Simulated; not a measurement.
**5-layer 1T-MgBr2 (AA) in a perpendicular field**

What dipole does a perpendicular field induce in the 5-layer 1T-MgBr2 (AA), and does the gap follow? A positive field points along +c.

Main program and level: unnamed code; plane-wave DFT, PBE-D3(BJ), built-in PAW.

### Step 1. Set-up

The cell holds 15 atoms: 10 Br and 5 Mg. Its edges and angles: a = 3.880 Å, b = 3.880 Å, c = 81.381 Å, α = 90.0°, β = 90.0°, γ = 120.0°. Regions: layer 1: 1T-MgBr2, 3 atoms (2 Br and 1 Mg); layer 2: 1T-MgBr2, 3 atoms (2 Br and 1 Mg); layer 3: 1T-MgBr2, 3 atoms (2 Br and 1 Mg); layer 4: 1T-MgBr2, 3 atoms (2 Br and 1 Mg); layer 5: 1T-MgBr2, 3 atoms (2 Br and 1 Mg). Vacuum lies along c.

### Step 2. Relaxing the slab

The starting cell is a guess, so the in-plane lattice and the atoms are relaxed first, with the slab cut off from its images along the normal.

Input file input.yaml:

```yaml
crystal:
  lattice:
    - [3.88, 0.0, 0.0]
    - [-1.94, 3.3601785667, 0.0]
    - [0.0, 0.0, 81.3810618124]
  atoms:
    - { symbol: Br, position: [0.6666666667, 0.3333333333, 0.3452891788] }
    - { symbol: Mg, position: [0.0, 0.0, 0.3605028679] }
    - { symbol: Br, position: [0.3333333333, 0.6666666667, 0.3757165572] }
    - { symbol: Br, position: [0.6666666667, 0.3333333333, 0.4150377448] }
    - { symbol: Mg, position: [0.0, 0.0, 0.430251434] }
    - { symbol: Br, position: [0.3333333333, 0.6666666667, 0.4454651232] }
    - { symbol: Br, position: [0.6666666667, 0.3333333333, 0.4847863108] }
    - { symbol: Mg, position: [0.0, 0.0, 0.5] }
    - { symbol: Br, position: [0.3333333333, 0.6666666667, 0.5152136892] }
    - { symbol: Br, position: [0.6666666667, 0.3333333333, 0.5545348768] }
    - { symbol: Mg, position: [0.0, 0.0, 0.569748566] }
    - { symbol: Br, position: [0.3333333333, 0.6666666667, 0.5849622552] }
    - { symbol: Br, position: [0.6666666667, 0.3333333333, 0.6242834428] }
    - { symbol: Mg, position: [0.0, 0.0, 0.6394971321] }
    - { symbol: Br, position: [0.3333333333, 0.6666666667, 0.6547108212] }
  periodic: [true, true, false]
kpoints:
  mp_grid: { grid: [12, 12, 1] }
hamiltonian:
  xc: pbe
  dispersion: d3bj
scf:
  occupations: { method: fermi_dirac, width: 0.05 }
  convergence: { dr2_threshold: 1.0e-09 }
relax:
  f_tol: 0.004
  max_steps: 90
  cell: {}
output:
  write_potential: true
  write_density: true
  volumetric_format: npy
```

Run with:

```bash
$ dft run input.yaml --threads 4 --pin off --max-ram 16384MiB --backend cpu --events-out ev --progress --plain --runs-dir out
```

Numbers of over 12 decimals in the logs are rounded to 6 here.

Output:

```text
Warning: relax.cell: scf.convergence.dr2_threshold = 1e-9 eV is looser than the 1.21191838368e-10 eV advised for a relaxation that steers and ends on the stress (1e-10 eV for each atom of the cell: 15, times the square of relax.cell.stress_2d_tol = 0.05 N/m over 35.2 Å (the atoms' height at the walk's start and 5 Å past either face), 1.421e-2 GPa, over a crystal's default 0.05). What an SCF threshold leaves in a stress goes as its square root, and in the free energy as the threshold itself, and one threshold admits the most on a small cell: [figures from the program's tests cut] Set scf.convergence.dr2_threshold to 1.21191838368e-10 eV or tighter. [rest of the remark cut]
Engine: dft, aarch64-unknown-linux-gnu
Pseudopotentials: kind: paw
Pseudopotential: Br, paw, valence charge 7, recommended cutoff 420 eV (normal), Br.paw
Pseudopotential: Mg, paw, valence charge 10, recommended cutoff 420 eV (normal), Mg.paw
Functional definition: PBE
  parameter kappa = 0.804
  parameter beta = 0.066725
  exchange = pbe_x(kappa = kappa, mu = beta*pi^2/3)
  correlation = pbe_c(beta = beta)
Crystal: 15 atoms, lattice volume = 1061.005 Å³
Basis set: ecut = 420 eV, 20947 PW (Γ), exchange–correlation on 54×54×1152 points (8 copies of the dense FFT grid, shifted against one another)
Bands: 75, of which v1, the nominal top of the filled ones, is band 60 counted from 1 (59 counted from 0)
Symmetry: 12 space group operations
Space group: P-3m1 (ITA 164), of the structure as read, at distance tolerance 1.0e-4 Å
k-points: 19 of 144
Non-local potential: Br, projectors of the file, l = 0: 2, l = 1: 2, l = 2: 2
Non-local potential: Mg, projectors of the file, l = 0: 3, l = 1: 2, l = 2: 1
PAW form: soft (Blöchl's): semilocal exchange-correlation on the pseudo side does not see the compensation charge
PAW one-centre angular grid: Br, 110 points (default); XC on 64 Gauss nodes
PAW one-centre angular grid: Mg, 110 points (default); XC on 64 Gauss nodes
Initial density: superposition of atomic densities (neutral atoms: chi_scale 0, normalization atom), corrected by the library's trained network
Initial wavefunctions: pseudopotential atomic-orbital guess
Functional: x = pbe(κ = 0.804, μ = 0.219515), c = pbe(β = 0.066725)
SCF iter   1: F=—  HF=-37474.807759 eV  |F-HF|=—  |Δ(HF+E_count)|=         —  Δρ=3.25e-4  dr2=2.34e-3  ethr=1.77e-3  ⟨swp⟩=18.7  Hψ=10854  notcnv=0  defer=26
preconditioner: auto → Resta (q_TF=auto, 1.897 Å⁻¹)  ε∞=1.7  [insulator: Δε(μ)=4.319 eV  Ē_g=11.841 eV  σ=0.050 eV  W_gap=1.00  n_scr=102 (ndim 8)  ℏωp=10.2 eV  f_vac=0.647  D(μ)=0.00/eV (n_scr^D=0)  ε∞_Penn≈1.7  vacuum switching on, ρ_ref=1.0e-2 e/Å³]
SCF iter   2: F=—  HF=-37474.813988 eV  |F-HF|=—  |Δ(HF+E_count)|=   6.23e-3  Δρ=1.88e-4  dr2=4.36e-4  ethr=1.95e-6  ⟨swp⟩=4.2  Hψ=4434  notcnv=0  defer=136
SCF iter   3: F=—  HF=-37474.814257 eV  |F-HF|=—  |Δ(HF+E_count)|=   2.70e-4  Δρ=8.36e-5  dr2=6.87e-5  ethr=3.64e-7  ⟨swp⟩=2.6  Hψ=2340  notcnv=0  defer=136
SCF iter   4: F=—  HF=-37474.814446 eV  |F-HF|=—  |Δ(HF+E_count)|=   1.88e-4  Δρ=2.18e-5  dr2=9.59e-6  ethr=5.73e-8  ⟨swp⟩=2.9  Hψ=2460  notcnv=0  defer=136
SCF iter   5: F=—  HF=-37474.814768 eV  |F-HF|=—  |Δ(HF+E_count)|=   3.22e-4  Δρ=7.01e-6  dr2=5.91e-7  ethr=7.99e-9  ⟨swp⟩=3.2  Hψ=2455  notcnv=0  defer=136
SCF iter   6: F=—  HF=-37474.814768 eV  |F-HF|=—  |Δ(HF+E_count)|=   8.25e-7  Δρ=2.05e-6  dr2=6.54e-8  ethr=4.93e-10  ⟨swp⟩=2.6  Hψ=2351  notcnv=0  defer=136
SCF iter   7: F=—  HF=-37474.814768 eV  |F-HF|=—  |Δ(HF+E_count)|=   1.01e-7  Δρ=4.29e-7  dr2=4.22e-9  ethr=5.45e-11  ⟨swp⟩=3.0  Hψ=2535  notcnv=0  defer=136
SCF iter   8: F=-37474.814769 eV  HF=-37474.814769 eV  |F-HF|=2.34e-9  |Δ(HF+E_count)|=   5.38e-9  Δρ=1.54e-7  dr2=3.37e-10  ethr=1.00e-12  ⟨swp⟩=11.0  Hψ=10477  notcnv=0
SCF 1 converged in 8 iterations: F = -37474.814769 eV  dr2 = 3.37e-10
  greatest PAW one-centre occupation: 1.000 electrons in one spin orbital (limit 2), on the Mg atom at site 10 (counted from 0), in its partial waves of l = 0
relax step   1: F+E_penalty+E_count = -37474.81476850 eV  Δ(F+E_penalty+E_count) = +0.000e0 eV  max|allowed force component| = 1.805e0 eV/Å  Δτ_max = 0.0000 Å  P = +15.990 N/m  Ω = 1061.005 Å³  fix = [c, alpha, beta]  reactions: c +0.000 N/m  (8 SCF iters, accepted)
Crystal: 15 atoms, lattice volume = 1066.225 Å³
Basis set: ecut = 420 eV, 21103 PW (Γ), exchange–correlation on 54×54×1152 points (8 copies of the dense FFT grid, shifted against one another)
Initial density: handed on by an earlier stage of this run
Initial wavefunctions: those handed on with the density
iter 1 solved again at ethr=2.40e-4 eV; its pass at ethr=3.10e-3 eV (dr2=2.88e-1 eV) is discarded
SCF iter   1: F=—  HF=-37476.706526 eV  |F-HF|=—  |Δ(HF+E_count)|=         —  Δρ=3.53e-3  dr2=2.55e-1  ethr=2.40e-4  ⟨swp⟩=4.9  Hψ=9434  notcnv=0  defer=4
preconditioner: auto → Resta (q_TF=auto, 1.896 Å⁻¹)  ε∞=1.8  [insulator: Δε(μ)=4.027 eV  Ē_g=11.506 eV  σ=0.050 eV  W_gap=1.00  n_scr=102 (ndim 8)  ℏωp=10.2 eV  f_vac=0.642  D(μ)=0.00/eV (n_scr^D=0)  ε∞_Penn≈1.8  vacuum switching on, ρ_ref=9.6e-3 e/Å³]
SCF iter   2: F=—  HF=-37476.641702 eV  |F-HF|=—  |Δ(HF+E_count)|=   6.48e-2  Δρ=1.57e-3  dr2=2.16e-2  ethr=2.12e-4  ⟨swp⟩=3.7  Hψ=2891  notcnv=0  defer=33
SCF iter   3: F=—  HF=-37476.639196 eV  |F-HF|=—  |Δ(HF+E_count)|=   2.51e-3  Δρ=6.04e-4  dr2=3.42e-3  ethr=1.80e-5  ⟨swp⟩=2.3  Hψ=2268  notcnv=0  defer=39
SCF iter   4: F=—  HF=-37476.639625 eV  |F-HF|=—  |Δ(HF+E_count)|=   4.29e-4  Δρ=9.20e-5  dr2=1.68e-4  ethr=2.85e-6  ⟨swp⟩=2.2  Hψ=2197  notcnv=0  defer=39
SCF iter   5: F=—  HF=-37476.639642 eV  |F-HF|=—  |Δ(HF+E_count)|=   1.67e-5  Δρ=3.90e-5  dr2=6.05e-5  ethr=1.40e-7  ⟨swp⟩=3.0  Hψ=2630  notcnv=0  defer=39
SCF iter   6: F=—  HF=-37476.639654 eV  |F-HF|=—  |Δ(HF+E_count)|=   1.25e-5  Δρ=1.32e-5  dr2=5.55e-6  ethr=5.05e-8  ⟨swp⟩=2.3  Hψ=1864  notcnv=0  defer=39
SCF iter   7: F=—  HF=-37476.639967 eV  |F-HF|=—  |Δ(HF+E_count)|=   3.13e-4  Δρ=2.96e-6  dr2=2.58e-7  ethr=4.63e-9  ⟨swp⟩=2.8  Hψ=2263  notcnv=0  defer=39
SCF iter   8: F=—  HF=-37476.639967 eV  |F-HF|=—  |Δ(HF+E_count)|=   5.58e-8  Δρ=1.02e-6  dr2=2.73e-8  ethr=2.15e-10  ⟨swp⟩=3.3  Hψ=2848  notcnv=0  defer=39
SCF iter   9: F=—  HF=-37476.639967 eV  |F-HF|=—  |Δ(HF+E_count)|=   6.23e-9  Δρ=2.88e-7  dr2=1.56e-9  ethr=2.28e-11  ⟨swp⟩=2.9  Hψ=2394  notcnv=0  defer=39
SCF iter  10: F=-37476.639967 eV  HF=-37476.639967 eV  |F-HF|=8.08e-10  |Δ(HF+E_count)|=   2.04e-9  Δρ=9.67e-8  dr2=1.50e-10  ethr=1.00e-12  ⟨swp⟩=10.4  Hψ=9865  notcnv=0
SCF 2 converged in 10 iterations: F = -37476.639967 eV  dr2 = 1.50e-10
[...]
relax step   7: F+E_penalty+E_count = -37476.95003297 eV  Δ(F+E_penalty+E_count) = -2.921e-2 eV  max|allowed force component| = 6.103e-2 eV/Å  Δτ_max = 0.1974 Å  P = +0.179 N/m  Ω = 1031.394 Å³  energy of the carried Pulay correction = +7.686e-4 eV  fix = [c, alpha, beta]  reactions: c +0.000 N/m  (10 SCF iters, accepted)
relax step   8: F+E_penalty+E_count = -37476.96602773 eV  Δ(F+E_penalty+E_count) = -1.599e-2 eV  max|allowed force component| = 2.381e-2 eV/Å  Δτ_max = 0.1932 Å  P = +0.123 N/m  Ω = 1030.803 Å³  energy of the carried Pulay correction = +7.841e-4 eV  fix = [c, alpha, beta]  reactions: c +0.000 N/m  (10 SCF iters, accepted)
relax step   9: F+E_penalty+E_count = -37476.96937011 eV  Δ(F+E_penalty+E_count) = -3.342e-3 eV  max|allowed force component| = 2.465e-2 eV/Å  Δτ_max = 0.1443 Å  P = +0.229 N/m  Ω = 1026.211 Å³  energy of the carried Pulay correction = +9.053e-4 eV  fix = [c, alpha, beta]  reactions: c +0.000 N/m  (9 SCF iters, accepted)
relax step  10: F+E_penalty+E_count = -37476.96971870 eV  Δ(F+E_penalty+E_count) = -3.486e-4 eV  max|allowed force component| = 1.392e-2 eV/Å  Δτ_max = 0.0384 Å  P = -0.017 N/m  Ω = 1029.327 Å³  energy of the carried Pulay correction = +8.230e-4 eV  fix = [c, alpha, beta]  reactions: c -0.000 N/m  (8 SCF iters, accepted)
relax step  11: F+E_penalty+E_count = -37476.96987821 eV  Δ(F+E_penalty+E_count) = -1.595e-4 eV  max|allowed force component| = 6.564e-4 eV/Å  Δτ_max = 0.0157 Å  P = +0.003 N/m  Ω = 1028.654 Å³  energy of the carried Pulay correction = +8.408e-4 eV  fix = [c, alpha, beta]  reactions: c +0.000 N/m  (7 SCF iters, accepted)
Initial wavefunctions: pseudopotential atomic-orbital guess (no wavefunctions were taken with the density)
iter 1 solved again at ethr=1.80e-6 eV; its pass at ethr=3.10e-3 eV (dr2=2.16e-3 eV) is discarded
SCF iter   1: F=—  HF=-37476.968683 eV  |F-HF|=—  |Δ(HF+E_count)|=         —  Δρ=1.01e-5  dr2=1.86e-7  ethr=1.80e-6  ⟨swp⟩=5.6  Hψ=15024  notcnv=0  defer=3
eigensolver tolerance schedule: the retry pair's looser diagonalisation over-reported the residual by 11596.78 of it (diagonalisation noise at an unbounded share of the residual, at the tolerance the schedule requests for it); recorded, not acted on — ethr = c·dr2/N_el stays at c = 1.0e-1
preconditioner: auto → Resta (q_TF=auto, 1.907 Å⁻¹)  ε∞=1.8  [insulator: Δε(μ)=4.506 eV  Ē_g=11.396 eV  σ=0.050 eV  W_gap=1.00  n_scr=78 (ndim 8)  ℏωp=10.4 eV  f_vac=0.611  D(μ)=0.00/eV (n_scr^D=0)  ε∞_Penn≈1.8  vacuum switching on, ρ_ref=9.4e-3 e/Å³]
SCF iter   2: F=—  HF=-37476.969020 eV  |F-HF|=—  |Δ(HF+E_count)|=   3.38e-4  Δρ=5.65e-6  dr2=6.93e-8  ethr=1.55e-10  ⟨swp⟩=5.8  Hψ=5575  notcnv=0
SCF iter   3: F=—  HF=-37476.969021 eV  |F-HF|=—  |Δ(HF+E_count)|=   1.66e-7  Δρ=2.39e-6  dr2=9.17e-9  ethr=5.77e-11  ⟨swp⟩=2.0  Hψ=2470  notcnv=0
SCF iter   4: F=-37476.969021 eV  HF=-37476.969021 eV  |F-HF|=2.26e-10  |Δ(HF+E_count)|=   4.62e-8  Δρ=3.02e-7  dr2=3.88e-10  ethr=1.00e-12  ⟨swp⟩=30.8  Hψ=13654  notcnv=0
SCF 12 converged in 4 iterations: F = -37476.969021 eV  dr2 = 3.88e-10
relax step  12: F+E_penalty+E_count = -37476.96902069 eV  Δ(F+E_penalty+E_count) = +8.575e-4 eV  max|allowed force component| = 7.160e-4 eV/Å  Δτ_max = 0.0000 Å  P = +0.006 N/m  Ω = 1028.654 Å³  fix = [c, alpha, beta]  reactions: c +0.000 N/m  stress off target by 6.17e-3 N/m on what of the cell is left free  SCF on the basis re-selected at this cell (its energy is not comparable with the rows above)  (4 SCF iters)
basis re-selected at this cell: Δ(F+E_penalty+E_count) = +8.575e-4 eV, ΔP = +0.004 N/m vs the last step (what re-selecting the basis moved, of the pressure what is left beyond the Pulay correction that the steps carried, after the strain that the cell walked since its last selection, with what the two solves' SCF thresholds leave and, on support functions, any second-order correction that the steps lacked; it is no m [...]
SCF converged after 4 iterations
Free energy (F): -37476.969021 eV
Harris-Foulkes:  -37476.969021 eV  (|F-HF|=2.26e-10)
Internal energy: -37476.969021 eV  (E = F + TS)
E sigma→0 (E₀):  -37476.969021 eV
Fermi energy:    -4.932613 eV
--- Per-component energies (eV) ---
  E_band       = -3198.904886
  E_kinetic    = 1721.625702
  E_local      = -1041022.532335  (includes V_loc(G=0)·N_el)
  E_nonlocal   = 1180.830578
  E_hartree    = 518205.678541
  E_xc         = -2794.880147
  E_vxc        = -1229.132182  (∫ρ·V_xc dr)
  E_paw        = -23930.980821  (= ΣΔE_a)
  E_vpaw       = -261.056068  (= ΣTr[D̂ρ^β])
  E_aug_tail   = -0.000033  (compensation charges beyond the density's cutoff)
  E_ewald      = 509167.004344
  E_disp       = -3.714851  (pairwise vdW)
  E_smearing   = -0.000000  (= −TS)
  E_closure    = 0.000000  (closes the sum)
  Σ components = -37476.969021   (vs F -37476.969021, Δ=0.00e0)
--- Forces (eV/Å), atoms counted from 1 ---
  atom   1  Br    -0.00000000    -0.00000000     0.00045173
  atom   2  Mg    -0.00000000     0.00000000    -0.00009733
  atom   3  Br     0.00000000     0.00000000    -0.00008831
  atom   4  Br    -0.00000000    -0.00000000    -0.00071602
  atom   5  Mg    -0.00000000     0.00000000     0.00012431
  atom   6  Br     0.00000000     0.00000000     0.00033390
  atom   7  Br     0.00000000    -0.00000000    -0.00051865
  atom   8  Mg    -0.00000000     0.00000000     0.00000000
  atom   9  Br     0.00000000     0.00000000     0.00051865
  atom  10  Br    -0.00000000    -0.00000000    -0.00033390
  atom  11  Mg     0.00000000    -0.00000000    -0.00012431
  atom  12  Br     0.00000000     0.00000000     0.00071602
  atom  13  Br    -0.00000000    -0.00000000     0.00008831
  atom  14  Mg     0.00000000     0.00000000     0.00009733
  atom  15  Br     0.00000000     0.00000000    -0.00045173
  max |Σ_I F_I| component: 1.85e-17 eV/Å
--- 2D stress c σ (N/m, compression-positive) ---
        0.006171       0.000000       0.000000
        0.000000       0.006171      -0.000000
        0.000000      -0.000000       0.000000
  P = ½ c Tr σ = 0.0062 N/m
--- Band table (eV; the first three rows and the last of 19) ---
  k-point 0: bands = [... 56 lower, -7.3289, -7.3217, -7.3217, -7.2742, -2.7566, -2.5852, -2.3171, -2.0062, ... 11 higher]
  k-point 1: bands = [... 56 lower, -7.3689, -7.3470, -7.3372, -7.2624, -2.4390, -2.2917, -2.0544, -1.7718 (-1.7718°), ... 11 higher]
  k-point 2: bands = [... 56 lower, -7.4316, -7.4114, -7.3958, -7.3198, -1.7529, -1.6659, -1.5173 (-1.5173°), -1.3337 (-1.3337°), ... 11 higher]
  k-point 18: bands = [... 56 lower, -7.8660, -7.8660, -7.7678, -7.7678, -1.3193, -1.1790, -0.9803, -0.7696, ... 11 higher]
  ° read free of the cell's end (the report's vacuum.weakly_bound_levels)
--- Relaxed structure (11 steps of the walk, 11 accepted, 1 SCFs on fresh bases) ---
  F+E_penalty+E_count = -37476.96902069 eV   max|allowed force component| = 7.160e-4 eV/Å   (the final SCF, on the basis selected at the relaxed cell)
  cell:  # Å, volume = 1028.6540 Å³
    - [3.820390, 0, 0]
    - [-1.910195, 3.308555, 0]
    - [0, 0, 81.3810618124]
  atoms:
    - { symbol: Br, position: [0.666667, 0.333333, 0.326902] }
    - { symbol: Mg, position: [0, 0, 0.345544] }
    - { symbol: Br, position: [0.333333, 0.666667, 0.364130] }
    - { symbol: Br, position: [0.666667, 0.333333, 0.404264] }
    - { symbol: Mg, position: [0, 0, 0.422835] }
    - { symbol: Br, position: [0.333333, 0.666667, 0.441404] }
    - { symbol: Br, position: [0.666667, 0.333333, 0.481432] }
    - { symbol: Mg, position: [0, 0, 0.500000] }
    - { symbol: Br, position: [0.333333, 0.666667, 0.518568] }
    - { symbol: Br, position: [0.666667, 0.333333, 0.558596] }
    - { symbol: Mg, position: [0, 0, 0.577165] }
    - { symbol: Br, position: [0.333333, 0.666667, 0.595736] }
    - { symbol: Br, position: [0.666667, 0.333333, 0.635870] }
    - { symbol: Mg, position: [0, 0, 0.654456] }
    - { symbol: Br, position: [0.333333, 0.666667, 0.673098] }
```

Elapsed: 5.1 min, on 4 threads of Arm Neoverse V1, shared host; peak memory 2.6 GiB; 20 min of CPU time.

Step by step:

```csv
step,energy less that of the first step (eV),largest force component (eV/Å),volume (Å³)
1,0.0000,1.8053,1061.01
2,-1.8252,0.3664,1066.23
3,-1.9322,0.1763,1063.24
4,-2.0080,0.0734,1053.14
5,-2.0677,0.0670,1044.10
6,-2.1061,0.0384,1036.66
7,-2.1353,0.0610,1031.39
8,-2.1513,0.0238,1030.80
9,-2.1546,0.0246,1026.21
10,-2.1550,0.0139,1029.33
11,-2.1551,0.0007,1028.65
12*,-2.1543,0.0007,1028.65
```

Relaxation steps marked * repeat the geometry before them on a plane-wave basis chosen anew for their cell, so energy and pressure can jump there.

Forces are held to the 12 operations that the run works with; a distortion that breaks them can't arise in this run.

```csv
cell as run,before,after,change
a (Å),3.880,3.820,-1.5 %
b (Å),3.880,3.820,-1.5 %
```

The atoms that moved most (Å, along periodic axes as changes of fractional coordinates times the final cell, across vacuum about the mean position):

```csv
atom,dx,dy,dz,length
Br15,0.000,0.000,1.496,1.496
Br1,0.000,0.000,-1.496,1.496
Mg14,0.000,0.000,1.217,1.217
Mg2,0.000,0.000,-1.217,1.217
Br13,0.000,0.000,0.943,0.943
Br3,0.000,0.000,-0.943,0.943
Br12,0.000,0.000,0.877,0.877
Br4,0.000,0.000,-0.877,0.877
```

This step gave:

```yaml
gap_on_the_k_mesh: 4.506 eV
```

The lattice constant a goes from 3.880 to 3.820 Å.

[end of part 1 of 2]

[Logs are printed without paths, hosts, clocks, repeated set-up lines and the standing remarks that a program may print on its own settings, such as how far it seeks lower states.]

[Hosts, paths, dates, database ids (printed as entryN), source tags and the programs' standing remarks are cut or masked in the printed files.]

[Maps of the electrostatic potential energy from the program leave out the sawtooth potential of an applied field or a dipole correction, so their vacuum need not be flat; planar profiles and work functions include it.]
